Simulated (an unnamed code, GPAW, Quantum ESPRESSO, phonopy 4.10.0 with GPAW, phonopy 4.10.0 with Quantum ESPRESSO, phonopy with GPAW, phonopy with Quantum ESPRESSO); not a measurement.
## RbZnI3 (Pm-3m): zone-centre modes from displaced atoms

Is this structure of RbZnI3 (Pm-3m) stable at the zone centre, and do the programs agree?

Main program and level: Quantum ESPRESSO 7.5; DFT LDA, scalar-relativistic, plane waves, JTH PAW pseudopotentials (first level).

Report form: the programs' logs are mostly left out.

The structure was built from a prototype and need not be the compound's stable phase.

## 1. The starting structure

Symmetry: Pm-3m, No. 221, cubic system. Conventional cell: a = 5.762 Å, b = 5.762 Å, c = 5.762 Å, α = 90.00°, β = 90.00°, γ = 90.00°. Nearest to Rb lie 12 I at 4.07 Å. Nearest to Zn lie 6 I at 2.88 Å. Nearest to I lie 2 Zn at 2.88 Å and 4 Rb at 4.07 Å. Farther neighbours and most contacts between anions are not listed.

## 2. A first look

A cheap run with smearing and empty bands tells whether the crystal has a gap, which sets the smearing width and the k meshes later on.

This step: DFT LDA, scalar-relativistic, plane waves, PAW; PAW set soft_1 (unnamed code).

input.yaml

```yaml
crystal:
  lattice:
    - [5.7624, 0.0, 0.0]
    - [0.0, 5.7624, 0.0]
    - [0.0, 0.0, 5.7624]
  atoms:
    - { symbol: Rb, position: [0.0, 0.0, 0.0] }
    - { symbol: Zn, position: [0.5, 0.5, 0.5] }
    - { symbol: I, position: [0.5, 0.5, 0.0] }
    - { symbol: I, position: [0.5, 0.0, 0.5] }
    - { symbol: I, position: [0.0, 0.5, 0.5] }
kpoints:
  mp_grid: { grid: [4, 4, 4] }
hamiltonian:
  xc: lda
  pseudopotentials: { kind: paw, paw: { folder: soft_1 }, xc_functional: pbe }
scf:
  occupations: { method: gaussian, width: 0.1 }
output:
  forces: true
  stress: true
  eigenvalues: true
```

Started as:

```sh
$ dft run input.yaml --threads 4 --pin off --max-ram 9216MiB --backend cpu --events-out ev --progress --plain --runs-dir out
```

It took 1.2 s on 4 threads of Intel Xeon Platinum 8375C at 2.90GHz (Ice Lake), shared host; peak memory 0.55 GiB.

Numbers from this step:

* pressure: -2.512 GPa
* volume per atom: 38.27 Å³
* gap on the k-mesh: 0 eV

No gap opens on this mesh, so smearing is kept; the start stands at -2.5 GPa.

## 3. Relaxing the cell, Quantum ESPRESSO LDA

A level has its own equilibrium cell, which is sought here; levels that aren't relaxed below take the first one's cell. Plane waves with JTH PAW potentials: the basis doesn't move with the atoms and converges with the cutoff.

This step: DFT LDA, scalar-relativistic, plane waves, JTH PAW pseudopotentials (Quantum ESPRESSO 7.5).

relax.py

```python
import os
import numpy as np
from ase.io import read, write
from ase.calculators.espresso import Espresso, EspressoProfile
from ase.constraints import FixSymmetry
from ase.optimize import BFGS
from ase.filters import FrechetCellFilter

def calculator(label):
    return Espresso(profile=EspressoProfile(command='mpirun -n 4 pw.x -nk 4', pseudo_dir=os.path.abspath('pseudo')), directory=label,
                    pseudopotentials={'Rb': 'Rb.upf', 'Zn': 'Zn.upf', 'I': 'I.upf'}, kpts=(6, 6, 6),
                    input_data=dict(ecutwfc=68.0, ecutrho=340.0, occupations='smearing', smearing='fd', degauss=0.00735, conv_thr=1e-10,
                                    mixing_beta=0.7, electron_maxstep=200, tprnfor=True, tstress=True))

atoms = read('POSCAR')
atoms.set_constraint(FixSymmetry(atoms, symprec=1e-3))
atoms.calc = calculator('relax')
opt = BFGS(FrechetCellFilter(atoms), trajectory='relax.traj')
if not opt.run(fmax=0.002, steps=80):
    raise RuntimeError('relaxation not converged')
print('cell', atoms.cell.cellpar().round(4), 'volume per atom', round(atoms.get_volume() / len(atoms), 4))
```

POSCAR

```
Rb Zn I 
 1.0000000000000000
     5.7624000000000004    0.0000000000000000    0.0000000000000000
     0.0000000000000000    5.7624000000000004    0.0000000000000000
     0.0000000000000000    0.0000000000000000    5.7624000000000004
 Rb  Zn  I  
   1   1   3
Direct
  0.0000000000000000  0.0000000000000000  0.0000000000000000
  0.5000000000000000  0.5000000000000000  0.5000000000000000
  0.5000000000000000  0.5000000000000000  0.0000000000000000
  0.5000000000000000  0.0000000000000000  0.5000000000000000
  0.0000000000000000  0.5000000000000000  0.5000000000000000
```

Started as:

```sh
$ python relax.py
```

The steps of the relaxation:

```csv
step,energy less that of the first step (eV),volume (Å³)
1,0.0000,191.34
2,-0.0144,190.38
3,-0.1662,168.85
4,-0.1698,171.81
5,-0.1698,171.38
```

```csv
"conventional cell, symmetrised",before,after,change
a (Å),5.762,5.555,-3.6 %
b (Å),5.762,5.555,-3.6 %
c (Å),5.762,5.555,-3.6 %
volume (Å³/atom),38.27,34.28,-10.4 %
```

The relaxed structure:

```cif
data_structure
_symmetry_space_group_name_H-M 'P 1'
_symmetry_Int_Tables_number 1
_cell_length_a 5.5546
_cell_length_b 5.5546
_cell_length_c 5.5546
_cell_angle_alpha 90.000
_cell_angle_beta 90.000
_cell_angle_gamma 90.000
_cell_volume 171.38
loop_
_atom_site_label
_atom_site_type_symbol
_atom_site_fract_x
_atom_site_fract_y
_atom_site_fract_z
_atom_site_occupancy
Rb1 Rb 0.00000 0.00000 0.00000 1
Zn2 Zn 0.50000 0.50000 0.50000 1
I3 I 0.50000 0.50000 0.00000 1
I4 I 0.50000 0.00000 0.50000 1
I5 I 0.00000 0.50000 0.50000 1
```

Numbers from this step:

```yaml
volume_per_atom: 34.28 Å³
```

The cutoff is raised for this step, since the stress converges more slowly than the forces and a low one would shrink the cell.

## 4. Displaced cells, Quantum ESPRESSO LDA (own cell)

At the zone centre all cells move alike, so single atoms of the unit cell are moved, by 0.01 Å along the few directions that symmetry leaves unlike.

forces.py

```python
import os
import numpy as np
from ase.io import read, write
from ase.calculators.espresso import Espresso, EspressoProfile
from glob import glob

def calculator(label):
    return Espresso(profile=EspressoProfile(command='mpirun -n 4 pw.x -nk 4', pseudo_dir=os.path.abspath('pseudo')), directory=label,
                    pseudopotentials={'Rb': 'Rb.upf', 'Zn': 'Zn.upf', 'I': 'I.upf'}, kpts=(6, 6, 6),
                    input_data=dict(ecutwfc=50.0, ecutrho=250.0, occupations='smearing', smearing='fd', degauss=0.00735, conv_thr=1e-10,
                                    mixing_beta=0.7, electron_maxstep=200, tprnfor=True, tstress=False))

forces = []
for name in sorted(glob('POSCAR-*')):
    atoms = read(name, format='vasp')
    atoms.calc = calculator(name.replace('POSCAR', 'disp'))
    forces.append(atoms.get_forces())
    print(name, 'energy', round(atoms.get_potential_energy(), 6), 'eV  largest force', round(float(abs(forces[-1]).max()), 5), 'eV/A', flush=True)
np.save('forces.npy', np.array(forces))
```

POSCAR

```
Rb Zn I 
 1.0000000000000000
     5.5546266000000024    0.0000000000000000    0.0000000000000000
     0.0000000000000000    5.5546266000000024    0.0000000000000000
     0.0000000000000000    0.0000000000000000    5.5546266000000024
 Rb  Zn  I  
   1   1   3
Direct
  0.0000000000000000  0.0000000000000000  0.0000000000000000
  0.4999999999999999  0.4999999999999999  0.4999999999999999
  0.4999999999999999  0.4999999999999999  0.0000000000000000
  0.4999999999999999  0.0000000000000000  0.4999999999999999
  0.0000000000000000  0.4999999999999999  0.4999999999999999
```

displace.py

```python
import phonopy
from phonopy.interface.calculator import read_crystal_structure, write_supercells_with_displacements

cell, info = read_crystal_structure('POSCAR', interface_mode='vasp')
ph = phonopy.Phonopy(cell, supercell_matrix=[1, 1, 1], primitive_matrix='P')
ph.generate_displacements(distance=0.01)
write_supercells_with_displacements('vasp', ph.supercell, ph.supercells_with_displacements)
ph.save('phonopy_disp.yaml')
print(len(ph.supercells_with_displacements), 'displaced supercells of', len(ph.supercell), 'atoms')
```

Started as:

```sh
$ python displace.py
$ python forces.py
```

The largest force components lie between 0.0041 and 0.027 eV/Å; forces this small want a tight SCF. The forces are taken at 50 Ry, well under the cutoff of the relaxation, so they carry a larger basis error.

## 5. From forces to phonons, Quantum ESPRESSO LDA (own cell)

Forces over shifts give the constants, symmetry fills in the rest, and the drift of the forces is removed so that the acoustic modes vanish at Γ.

phonons.py

```python
import numpy as np
import phonopy

ph = phonopy.load('phonopy_disp.yaml', produce_fc=False, is_nac=False)
f = np.load('forces.npy')
ph.forces = f - f.mean(axis=1, keepdims=True)
ph.produce_force_constants()
ph.symmetrize_force_constants()
ph.run_qpoints([[0, 0, 0]])
print('THz', np.round(ph.qpoints.frequencies[0], 3))
ph.set_irreps([0, 0, 0], degeneracy_tolerance=0.05)
ph.show_irreps()
```

Started as:

```sh
$ python phonons.py
```

Worked out from the results:

```
highest optical zone-centre mode (no LO-TO term) : 109.8 cm⁻¹
lowest optical zone-centre mode                  : -21.77 cm⁻¹
```

No LO-TO term; unit eigenvectors of the mass-weighted matrix. The modes at Γ (shares of kinetic energy by element, %) (negative means imaginary):

```csv
mode,frequency (cm⁻¹),symmetry,Rb %,Zn %,I %
1,-21.8,T1u,1,67,32
2,-21.8,T1u,1,67,32
3,-21.8,T1u,1,67,32
4,0.0,T1u,16,12,72
5,0.0,T1u,16,12,72
6,0.0,T1u,16,12,72
7,33.0,T2u,0,0,100
8,33.0,T2u,0,0,100
9,33.0,T2u,0,0,100
10,39.7,T1u,83,0,17
11,39.7,T1u,83,0,17
12,39.7,T1u,83,0,17
13,109.8,T1u,0,20,80
14,109.8,T1u,0,20,80
15,109.8,T1u,0,20,80
```

Displacements in mode 1 (-21.8 cm⁻¹), the largest set to 1:
```
Rb1  0.00 -0.11  0.10
Zn2 -0.01  1.00 -0.85
I3   0.00 -0.32 -0.17
I4   0.00  0.20  0.27
I5   0.00 -0.32  0.27
```

Displacements in mode 14 (109.8 cm⁻¹), the largest set to 1:
```
Rb1  0.00  0.00  0.05
Zn2  0.00  0.03 -0.77
I3   0.00  0.01  1.00
I4   0.00 -0.04 -0.32
I5   0.00  0.01 -0.32
```

The lowest optical mode at Γ is imaginary, 22i cm⁻¹.

## 6. The level's own cell, GPAW LDA

A level has its own equilibrium cell, which is sought here; levels that aren't relaxed below take the first one's cell. Plane waves don't move with the atoms and converge with the cutoff; the PAW setups add fixed atomic parts.

This step: DFT LDA, scalar-relativistic, plane waves, GPAW PAW setups (GPAW 26.7.0).

relax.py

```python
import os
import numpy as np
from ase.io import read, write
from gpaw import GPAW, PW, FermiDirac
from ase.constraints import FixSymmetry
from ase.optimize import BFGS
from ase.filters import FrechetCellFilter

def calculator(label):
    return GPAW(mode=PW(650), xc='LDA', kpts={'size': (6, 6, 6), 'gamma': True}, occupations=FermiDirac(0.1),
                convergence={'forces': 1e-4, 'density': 1e-7}, maxiter=200, txt=label + '.txt')

atoms = read('POSCAR')
atoms.set_constraint(FixSymmetry(atoms, symprec=1e-3))
atoms.calc = calculator('relax')
opt = BFGS(FrechetCellFilter(atoms), trajectory='relax.traj')
if not opt.run(fmax=0.002, steps=80):
    raise RuntimeError('relaxation not converged')
print('cell', atoms.cell.cellpar().round(4), 'volume per atom', round(atoms.get_volume() / len(atoms), 4))
```

POSCAR is that of step 4.

Started as:

```sh
$ mpirun -n 4 gpaw python relax.py
```

Little changed from the start: no atom moved by 0.005 Å and no cell edge by 0.1 %.

Numbers from this step:

| Property | Result |
| --- | --- |
| volume per atom | 34.25 Å³ |

Its volume is 0.1 % below that of the first level. The cutoff is raised for this step, since the stress converges more slowly than the forces and a low one would shrink the cell.

## 7. Displaced cells, GPAW LDA (own cell)

forces.py

```python
import os
import numpy as np
from ase.io import read, write
from gpaw import GPAW, PW, FermiDirac
from glob import glob
from ase.parallel import parprint, world

def calculator(label):
    return GPAW(mode=PW(500), xc='LDA', kpts={'size': (6, 6, 6), 'gamma': True}, occupations=FermiDirac(0.1),
                convergence={'forces': 1e-4, 'density': 1e-7}, maxiter=200, txt=label + '.txt')

forces = []
for name in sorted(glob('POSCAR-*')):
    atoms = read(name, format='vasp')
    atoms.calc = calculator(name.replace('POSCAR', 'disp'))
    forces.append(atoms.get_forces())
    parprint(name, 'energy', round(atoms.get_potential_energy(), 6), 'eV  largest force', round(float(abs(forces[-1]).max()), 5), 'eV/A', flush=True)
if world.rank == 0:
    np.save('forces.npy', np.array(forces))
```

POSCAR

```
Rb Zn I 
 1.0000000000000000
     5.5533941999999987    0.0000000000000000    0.0000000000000000
     0.0000000000000000    5.5533941999999987    0.0000000000000000
     0.0000000000000000    0.0000000000000000    5.5533941999999987
 Rb  Zn  I  
   1   1   3
Direct
  0.0000000000000000  0.0000000000000000  0.0000000000000000
  0.4999999999999999  0.4999999999999999  0.4999999999999999
  0.4999999999999999  0.4999999999999999  0.0000000000000000
  0.4999999999999999  0.0000000000000000  0.4999999999999999
  0.0000000000000000  0.4999999999999999  0.4999999999999999
```

displace.py is that of step 4.

Started as:

```sh
$ python displace.py
$ mpirun -n 4 gpaw python forces.py
```

Numbers from this step:

```
net force left over, by displaced cell : 0, 0, 0 eV/Å
```

The largest force components lie between 0.0039 and 0.027 eV/Å; forces this small want a tight SCF.

## 8. From forces to phonons, GPAW LDA (own cell)

phonons.py is that of step 5.

Started as:

```sh
$ python phonons.py
```

Numbers from this step:

* highest optical zone-centre mode (no LO-TO term): 109.7 cm⁻¹
* lowest optical zone-centre mode: -23.52 cm⁻¹

No LO-TO term; unit eigenvectors of the mass-weighted matrix. The modes at Γ (shares of kinetic energy by element, %) (negative means imaginary):

```csv
mode,frequency (cm⁻¹),symmetry,Rb %,Zn %,I %
1,-23.5,T1u,1,68,31
2,-23.5,T1u,1,68,31
3,-23.5,T1u,1,68,31
4,0.0,T1u,16,12,72
5,0.0,T1u,16,12,72
6,0.0,T1u,16,12,72
7,33.1,T2u,0,0,100
8,33.1,T2u,0,0,100
9,33.1,T2u,0,0,100
10,38.6,T1u,83,0,17
11,38.6,T1u,83,0,17
12,38.6,T1u,83,0,17
13,109.7,T1u,0,19,80
14,109.7,T1u,0,19,80
15,109.7,T1u,0,19,80
```

The highest optical mode goes from 109.8 cm⁻¹ in the first level to 109.7 cm⁻¹, in a cell 0.1 % smaller.

## 9. The two compared: Quantum ESPRESSO LDA JTH PAW 50 (own cell) and GPAW LDA 500 (own cell)

Modes are matched by rank at each shared wavevector, so modes of unlike symmetry can be paired where their order differs.

Numbers from this step:

```yaml
root_mean_square_difference: 1.03 cm⁻¹
largest_difference: 1.75 cm⁻¹
```

Mode numbers are those of the first run; the acoustic modes at Γ are left out. Frequencies side by side, by row:

```csv
q (reciprocal lattice),mode,Quantum ESPRESSO LDA JTH PAW 50 (own cell) (cm⁻¹),GPAW LDA 500 (own cell) (cm⁻¹)
0 0 0,1,-21.77,-23.52
0 0 0,2,-21.77,-23.52
0 0 0,3,-21.77,-23.52
0 0 0,7,32.96,33.08
0 0 0,8,32.96,33.08
0 0 0,9,32.96,33.08
0 0 0,10,39.7,38.64
0 0 0,11,39.7,38.64
0 0 0,12,39.7,38.64
0 0 0,13,109.8,109.7
0 0 0,14,109.8,109.7
0 0 0,15,109.8,109.7
```

The largest difference on the solved modes is 1.75 cm⁻¹, 1.6 % of the first level's highest frequency.

## 10. The ladder

Results are set side by side.

Optical modes at the zone centre, no LO-TO term. Levels:

```csv
level,volume (Å³/atom),highest (cm⁻¹),median (cm⁻¹),lowest optical (cm⁻¹),imaginary modes
Quantum ESPRESSO LDA JTH PAW 50 (own cell),34.28,109.8,36.3,-21.8,3
GPAW LDA 500 (own cell),34.25,109.7,35.9,-23.5,3
```

The highest mode spans 109.7 to 109.8 cm⁻¹ over the rows.

## 11. What came out

- space group after relaxation: Pm-3m
- highest and lowest optical mode, Quantum ESPRESSO LDA JTH PAW 50 (own cell): 110 and -22 cm⁻¹
- highest and lowest optical mode, GPAW LDA 500 (own cell): 110 and -24 cm⁻¹
- highest optical zone-centre mode (no LO-TO term) (first level): 109.8 cm⁻¹

With Quantum ESPRESSO LDA the optical modes of RbZnI3 at the zone centre run from 22i to 110 cm⁻¹, so the structure is a saddle point at this level. Each in its own relaxed cell, GPAW LDA 500 misses Quantum ESPRESSO LDA JTH PAW 50 by 0.94 % of its highest frequency (root mean square). Imaginary modes count as negative numbers here; near zero a small change of the force constants moves a frequency far, so these shares overstate differences in soft modes and another measure could rank the levels otherwise. Where modes are paired by rank, a crossing of modes can hide larger changes than these shares show. Every level has imaginary modes at the zone centre, so this structure is a saddle point. These are harmonic frequencies at zero temperature: anharmonic shifts and linewidths and thermal expansion are left out. Spin-orbit coupling is left out, which can matter for the heavy elements here. The functional closes or nearly closes the gap here, so the crystal was run with smearing as for a metal, whatever it is in nature. The unnamed code's run uses PAW files made for PBE under another functional. The structure is a hypothetical one, built on a prototype. The electrons are smeared by 0.1 eV in the forces, which acts like an electron temperature; in a metal or semimetal, modes can move by several per cent with it and with the k mesh.

[Host names and launcher messages were left out of these logs when they were recorded.]

[Logs are printed without paths, hosts, clocks, repeated set-up lines and the standing remarks that a program may print on its own settings, such as how far it seeks lower states.]

[Hosts, paths, dates, database ids (printed as entryN), source tags and the programs' standing remarks are cut or masked in the printed files.]
